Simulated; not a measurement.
# An extra electron or hole in a frame of liquid methanol from 298 K (180 atoms), part 4 of 5

Does an extra electron or hole in a frame of liquid methanol from 298 K (180 atoms) stay spread out, or do the atoms trap it?

Kohn-Sham DFT, PBE+D3(BJ), PAW (set soft_2), plane waves.

The cell: 30 C, 30 O and 120 H. The network of contacts between molecules at the start is that of the classical potential that made the cell. Sampling is at Γ alone, for a cell whose shortest periodic width is 13 Å. The liquid is relaxed first.

So far. Step 7 (An extra electron, levels at the relaxed geometry): An extra electron, levels at the relaxed geometry: the energy stands 2.30 eV above that of the reference. An odd electron should give 1 μB; this run ended with the carrier shared between both spins. Step 8 (Neutral at the geometry of the electron): Neutral at the geometry of the electron: the energy stands 0.146 eV below that of the reference.

### 9. An extra hole, atoms held

The electron count changes by one with the atoms held: a vertical process, on a uniform background, with spin and a narrow Fermi–Dirac smearing. Its energy against the neutral cell hangs on the program's zero of potential.

input.yaml reads:

```yaml
crystal:
  lattice:
    - [12.63682, 0.0, 0.0]
    - [0.0, 12.63682, 0.0]
    - [0.0, 0.0, 12.63682]
  atoms:
    [... the 180 atom lines of step 4 ...]
total_charge: 1
kpoints:
  mp_grid: { grid: [1, 1, 1] }
hamiltonian:
  xc: pbe
  dispersion: d3bj
scf:
  occupations: { method: fermi_dirac, width: 0.01 }
  lower_state_search: "off"
output:
  forces: true
  stress: true
  populations: true
  dos:
    method: { smearing: { sigma: 0.15 } }
    de: 0.1
    projected: { site_lists: { C: [C], H: [H], O: [O] } }
  eigenvalues: true
  write_density: true
  write_potential: true
  volumetric_format: npy
magnetization:
  spin_polarized: true
  initial_magnetization: 1
```

Launch:

```console
dft run input.yaml --threads 4 --pin off --max-ram 8192MiB --backend cpu --events-out ev --progress --plain --runs-dir out
```

Numbers of over 12 decimals in the logs are rounded to 6 here.

Log:

```text
[...]
Crystal: 180 atoms, lattice volume = 2017.964 Å³
Basis set: ecut = 420 eV, 39223 PW (Γ), exchange–correlation on 180×180×180 points (8 copies of the dense FFT grid, shifted against one another)
Bands: 390, of which v1, the nominal top of the filled ones, is band 210 counted from 1 (209 counted from 0)
Symmetry: 1 space group operations
[...]
k-points: 1
[...]
Starting moments: Σ|m| = 1 μB on 180 of 180 sites
[...]
SCF iter   1: F=—  HF=-26558.342955 eV  |F-HF|=—  |Δ(HF+E_count)|=         —  Δρ=5.49e-2 (↑5.48e-2 ↓5.49e-2)  dr2=2.49e2  dr2_m=2.20e-1  M=1.000 μB ∫|m|=1.037 μB  β_m=1.00  ethr=3.10e-3  ⟨swp⟩=6.0  Hψ=3644  notcnv=0  defer=72
[...]
spin=Collinear: Kerker preconditioning applied to the charge; magnetization (m = ρ↑ − ρ↓) channel mixes plain (no charge-response kernel on spin).
SCF iter   2: F=—  HF=-26516.492930 eV  |F-HF|=—  |Δ(HF+E_count)|=         —  Δρ=3.85e-2 (↑3.77e-2 ↓3.85e-2)  dr2=1.27e2  dr2_m=3.84e-1  M=0.989 μB ∫|m|=1.102 μB  β_m=0.30  ethr=3.10e-3  ⟨swp⟩=2.0  Hψ=1270  notcnv=0  defer=346
[...]
SCF iter   4: F=—  HF=-26473.844350 eV  |F-HF|=—  |Δ(HF+E_count)|=    1.40e1  Δρ=1.44e-2 (↑1.20e-2 ↓1.44e-2)  dr2=1.18e1  dr2_m=1.67e-1  M=0.026 μB ∫|m|=0.201 μB  β_m=0.30  ethr=3.10e-3  ⟨swp⟩=3.0  Hψ=1354  notcnv=0  defer=342
[...]
SCF iter  16: F=—  HF=-26471.297418 eV  |F-HF|=—  |Δ(HF+E_count)|=   1.36e-1  Δρ=5.13e-3 (↑1.61e-3 ↓5.13e-3)  dr2=1.41e0  dr2_m=7.83e-2  M=0.770 μB ∫|m|=0.863 μB  β_m=0.30  ethr=2.86e-4  ⟨swp⟩=4.0  Hψ=947  notcnv=0  defer=342
[...]
spin-set hold released at iteration 16 (site moments' squared step at or under half its running peak, from the soft ceiling on): the magnetisation degrees of freedom join the quasi-Newton model from the next iteration; the mixer history was flushed
SCF iter  17: F=—  HF=-26471.284657 eV  |F-HF|=—  |Δ(HF+E_count)|=   1.28e-2  Δρ=1.03e-2 (↑1.42e-3 ↓1.03e-2)  dr2=3.79e0  dr2_m=4.48e-1  M=1.000 μB ∫|m|=1.100 μB  β_m=0.16  ethr=2.86e-4  ⟨swp⟩=5.0  Hψ=870  notcnv=0  defer=342  recentre
SCF iter  18: F=—  HF=-26471.218394 eV  |F-HF|=—  |Δ(HF+E_count)|=   6.63e-2  Δρ=1.03e-2 (↑1.10e-3 ↓1.03e-2)  dr2=3.54e0  dr2_m=4.86e-1  M=0.992 μB ∫|m|=1.093 μB  β_m=0.16  ethr=2.86e-4  ⟨swp⟩=2.0  Hψ=973  notcnv=0  defer=342
[...]
SCF iter  55: F=-26471.114926 eV  HF=-26471.114926 eV  |F-HF|=3.43e-9  |Δ(HF+E_count)|=  5.09e-10  Δρ=3.64e-7 (↑1.95e-7 ↓3.64e-7)  dr2=4.79e-9  dr2_m=6.94e-10  M=0.998 μB ∫|m|=1.075 μB  β_m=0.19  ethr=2.28e-12  ⟨swp⟩=5.0  Hψ=2576  notcnv=0
SCF iter  56: F=-26471.114926 eV  HF=-26471.114926 eV  |F-HF|=2.64e-9  |Δ(HF+E_count)|=  3.13e-10  Δρ=2.76e-7 (↑9.05e-8 ↓2.76e-7)  dr2=3.27e-9  dr2_m=3.58e-10  M=0.998 μB ∫|m|=1.075 μB  ethr=1.14e-12  ⟨swp⟩=5.0  Hψ=2830  notcnv=0
SCF 1 converged in 56 iterations: F = -26471.114926 eV  dr2 = 3.27e-9
[...]
SCF converged after 56 iterations
Magnetization: 0.9975 μB (209.9988 up, 209.0012 down)
Absolute magnetization: 1.0757 μB (∫|ρ↑−ρ↓|, with the PAW one-centre terms)
[...]
Per-site moments (μB) at R_I (Å): [(9.352386288379315e-5, 0.452787), (0.00416144, 0.412013), (0.000598945, 0.454865), (-6.06080906917514e-6, 0.452787), (0.000546657, 0.454423), [...]
Free energy (F): -26471.114926 eV
[...]
Internal energy: -26471.097193 eV  (E = F + TS)
E sigma→0 (E₀):  -26471.106060 eV
Entropy (-TS):   -0.017733 eV (-0.099 meV/atom)
Fermi energy:    -2.490607 eV
[...]
Σ components = -26471.114926   (vs F -26471.114926, Δ=0.00e0)
--- Forces (eV/Å), atoms counted from 1 ---
  atom   1  C      0.00800043     0.01793605     0.00607195
  atom   2  O      0.02336625    -0.06086855     0.00819473
  atom   3  H     -0.01385385     0.01125084     0.01296578
  atom   4  H     -0.00454673     0.00706706     0.00000374
[...]
atom 180  H     -0.02178723    -0.05503139     0.06583565
  max |Σ_I F_I| component: 2.74e-5 eV/Å
--- Stress (GPa, compression-positive) ---
       -0.270739       0.044223      -0.027586
        0.044223      -0.203299      -0.001017
       -0.027586      -0.001017      -0.203460
  P = ⅓ Tr σ = -0.2258 GPa (-2.258 kbar)
--- Band table (eV) ---
[...]
--- Löwdin populations: 180 sites ---
  site symbol       q [e]    m [muB]
     0      C      4.2188     0.0002
     1      O      6.5002     0.0117
     2      H      0.8210     0.0009
[...]
179      H      0.6271    -0.0001
  spilling = 0.014176 (of n_electrons = 419.000000)
```

It took 2.7 min on 4 threads of Arm Neoverse V1, shared host; peak memory 4.3 GiB; 11 min of CPU time.

An extra hole, atoms held: the energy stands 2.31 eV above that of the reference, with a moment of 1.00 μB.

The levels nearest the highest filled one (over half full), pooled over k-points and spins:

```csv
level less the highest filled one (eV),occupation
-0.035,0.991
-0.0258,0.977
-0.0081,0.877
0,0.76
0.0157,0.398
5.05,0
5.05,0
5.58,0
```

Spin density in the ab plane at fractional z = 0.137, with atoms of H and O and C within 0.2 Å of it.

Ten even steps from '0' (-0.04 × 1e-2 e/Å³) to '9' (1.95 × 1e-2 e/Å³), each cell a mean:
```
000000000000000000000000000000000000
000000000000000000000000000000000000
000000000000000000000000000000000000
000000000000000000000000000000000000
000000000000000000000000000000000000
000000000000000000000000000000000000
000000000000001000000000000000000000
000000011000039400000000000000000000
000000121000013100000000000000000000
000000220000000000000000000000000000
000000000000000000000000000000000000
000000000000000000000000000000000000
000000000022000000000000000000000000
000000000012100000000000000000000000
000000000001000000000000000000000000
000000000000000000000000000000000000
000000000000000000000000000000000000
000000000000000000000000000000000000
000000000000000000000000000000000000
000000000000000000000000000000000000
000000000000000010000000000000000111
000000000000100000000000000000000000
000000000000100000000000000000011100
000000000000000000000000000000001000
```
Columns run along a (12.6 Å), rows up along b (12.6 Å). Atoms in or near the plane, at fractional coordinates: H at (0.30, 0.46), O at (0.19, 0.63), C at (0.66, 0.65), O at (0.58, 0.57), H at (0.74, 0.61), H at (0.51, 0.60), H at (0.91, 0.47), C at (0.40, 0.79), H at (0.32, 0.66), H at (0.85, 0.17), H at (0.97, 0.83).

### 10. An extra hole, atoms relaxed

The atoms now respond to the charge; the energy gained comes from screening by the atoms, from trapping if the charge localises, and from any strain left in the reference.

input.yaml, the sections that differ from step 9:

```yaml
output:
  forces: true
relax:
  f_tol: 0.05
  max_steps: 90
# crystal, total_charge, kpoints, hamiltonian, scf, magnetization: as in step 9
```

Log:

```text
[...]
Pseudopotentials: kind: paw
Pseudopotential: C, paw, valence charge 4, recommended cutoff 420 eV (normal), C.paw
Pseudopotential: O, paw, valence charge 6, recommended cutoff 420 eV (normal), O.paw
Pseudopotential: H, paw, valence charge 1, recommended cutoff 420 eV (normal), H.paw
[...]
Crystal: 180 atoms, lattice volume = 2017.964 Å³
Basis set: ecut = 420 eV, 39223 PW (Γ), exchange–correlation on 180×180×180 points (8 copies of the dense FFT grid, shifted against one another)
Bands: 390, of which v1, the nominal top of the filled ones, is band 210 counted from 1 (209 counted from 0)
Symmetry: 1 space group operations
Space group: P1 (ITA 1), of the structure as read, at distance tolerance 1.3e-4 Å
Magnetic group: BNS 1.1 (UNI 1), of the structure as read, at distance tolerance 1.3e-4 Å
k-points: 1
[...]
Initial density: superposition of atomic densities (chi_scale 0.1, normalization cell, long waves kept (reshape's long-wave potential 0.75 eV rms))
Starting moments: Σ|m| = 1 μB on 180 of 180 sites
Initial wavefunctions: pseudopotential atomic-orbital guess
[...]
SCF iter   1: F=—  HF=-26558.342954 eV  |F-HF|=—  |Δ(HF+E_count)|=         —  Δρ=5.49e-2 (↑5.48e-2 ↓5.49e-2)  dr2=2.49e2  dr2_m=2.20e-1  M=1.000 μB ∫|m|=1.037 μB  β_m=1.00  ethr=3.10e-3  ⟨swp⟩=6.0  Hψ=3644  notcnv=0  defer=72
preconditioner: auto → Kerker (q_TF=auto, 2.099 Å⁻¹)  [metal: Δε(μ)=0.019 eV  Ē_g=15.505 eV  σ=0.010 eV  W_gap=0.43  n_scr=304 (ndim 8)  ℏωp=15.7 eV  f_vac=0.137  D(μ)=50.87/eV (n_scr^D=340)]
spin=Collinear: Kerker preconditioning applied to the charge; magnetization (m = ρ↑ − ρ↓) channel mixes plain (no charge-response kernel on spin).
SCF iter   2: F=—  HF=-26516.492937 eV  |F-HF|=—  |Δ(HF+E_count)|=         —  Δρ=3.85e-2 (↑3.77e-2 ↓3.85e-2)  dr2=1.27e2  dr2_m=3.84e-1  M=0.989 μB ∫|m|=1.102 μB  β_m=0.30  ethr=3.10e-3  ⟨swp⟩=2.0  Hψ=1270  notcnv=0  defer=346
Mixer restart at iter 2: flushing history
preconditioner: auto → Resta (q_TF=auto, 2.099 Å⁻¹)  ε∞=2.1  [insulator: Δε(μ)=0.042 eV  Ē_g=15.142 eV  σ=0.010 eV  W_gap=0.78  n_scr=304 (ndim 8)  ℏωp=15.7 eV  f_vac=0.124  D(μ)=20.79/eV (n_scr^D=80)  ε∞_Penn≈2.1]
spin=Collinear: Resta preconditioning applied to the charge; magnetization (m = ρ↑ − ρ↓) channel mixes plain (no charge-response kernel on spin).
SCF iter   3: F=—  HF=-26487.874093 eV  |F-HF|=—  |Δ(HF+E_count)|=    2.86e1  Δρ=2.55e-2 (↑2.43e-2 ↓2.55e-2)  dr2=5.05e1  dr2_m=1.95e-1  M=0.988 μB ∫|m|=1.120 μB  β_m=0.30  ethr=3.10e-3  ⟨swp⟩=4.0  Hψ=860  notcnv=0  defer=346
[...]
relax step  35: F+E_penalty+E_count = -26471.41837543 eV  Δ(F+E_penalty+E_count) = -5.053e-3 eV  max|allowed force component| = 1.474e-1 eV/Å  Δτ_max = 0.0422 Å  (17 SCF iters, dr2 threshold 3.42e-5 eV, accepted)
relax step  40: F+E_penalty+E_count = -26471.44207753 eV  Δ(F+E_penalty+E_count) = -4.433e-3 eV  max|allowed force component| = 5.445e-2 eV/Å  Δτ_max = 0.0962 Å  (21 SCF iters, accepted)
[...]
relax step  65: F+E_penalty+E_count = -26471.70282080 eV  Δ(F+E_penalty+E_count) = -7.972e-2 eV  max|allowed force component| = 7.512e-1 eV/Å  Δτ_max = 0.2000 Å  (8 SCF iters, dr2 threshold 1.00e-4 eV, accepted)
relax step  70: F+E_penalty+E_count = -26471.81629642 eV  Δ(F+E_penalty+E_count) = -1.886e-3 eV  max|allowed force component| = 3.879e-1 eV/Å  Δτ_max = 0.1500 Å  (8 SCF iters, dr2 threshold 3.20e-6 eV, accepted)
relax step  75: F+E_penalty+E_count = -26471.85194928 eV  Δ(F+E_penalty+E_count) = -9.136e-4 eV  max|allowed force component| = 8.066e-2 eV/Å  Δτ_max = 0.0264 Å  (8 SCF iters, accepted)
relax step  80: F+E_penalty+E_count = -26471.86954630 eV  Δ(F+E_penalty+E_count) = -3.062e-3 eV  max|allowed force component| = 1.040e-1 eV/Å  Δτ_max = 0.0736 Å  (7 SCF iters, dr2 threshold 8.41e-6 eV, accepted)
relax step  85: F+E_penalty+E_count = -26471.87867963 eV  Δ(F+E_penalty+E_count) = -1.415e-3 eV  max|allowed force component| = 8.559e-2 eV/Å  Δτ_max = 0.0839 Å  (7 SCF iters, dr2 threshold 4.61e-6 eV, accepted)
relax step  90: F+E_penalty+E_count = -26471.88720788 eV  Δ(F+E_penalty+E_count) = -8.660e-4 eV  max|allowed force component| = 8.583e-2 eV/Å  Δτ_max = 0.0457 Å  (8 SCF iters, accepted)
Step failed. What follows is not a result of the run: it is the report of the last solve that finished, which converged after 8 SCF iterations.
Magnetization: 1.0000 μB (210.0000 up, 209.0000 down)
Absolute magnetization: 1.0628 μB (∫|ρ↑−ρ↓|, with the PAW one-centre terms)
Spin contamination: 0.0025 ħ² per cell (⟨S²⟩ above its minimum at these occupations)
Per-site moments (μB) at R_I (Å): [(3.194667781209398e-7, 0.452680), (-3.0048957515972416e-7, 0.411591), (-4.219748856677317e-8, 0.454621), (3.1023534237306925e-7, 0.452680), (2.0182306787293353e-9, [...]
Free energy (F): -26471.887208 eV
Harris-Foulkes:  -26471.887208 eV  (|F-HF|=9.48e-9)
Internal energy: -26471.887208 eV  (E = F + TS)
E sigma→0 (E₀):  -26471.887208 eV
Fermi energy:    0.165342 eV
--- Per-component energies (eV) ---
[...]
Σ components = -26471.887208   (vs F -26471.887208, Δ=0.00e0)
--- Forces (eV/Å), atoms counted from 1 ---
  atom   1  C     -0.00090856     0.00063570     0.00125289
  atom   2  O     -0.00048202     0.00086840     0.00073775
  atom   3  H      0.00070537     0.00020403    -0.00074799
  atom   4  H      0.00037035    -0.00048066     0.00019398
[...]
atom 180  H     -0.00096080    -0.00233829     0.00258477
  max |Σ_I F_I| component: 1.59e-4 eV/Å
End of that report.
Error: geometry relaxation did not converge after 90 steps: max|allowed force component| = 8.58e-2 eV/Å (threshold 5.0e-2). Raise `relax.max_steps` over both its present limit and 90, loosen `relax.f_tol`, or start from a geometry closer to equilibrium. Where this run's directory can be resumed (`checkpoint.write`), a resume goes on for up to `relax.max_steps` more
```

It took 78 min on 4 threads; peak memory 4.2 GiB.

The relaxation was stopped at its limit after 90 steps, 0.772 eV below its start, with a largest force component of 0.086 eV/Å.

An extra hole, atoms relaxed: the energy stands 1.54 eV above that of the reference.

(Continued in part 5 of 5.)

[Logs are printed without paths, hosts, clocks, repeated set-up lines and the standing remarks that a program may print on its own settings, such as how far it seeks lower states.]

[Hosts, paths, dates, database ids (printed as entryN), source tags and the programs' standing remarks are cut or masked in the printed files.]
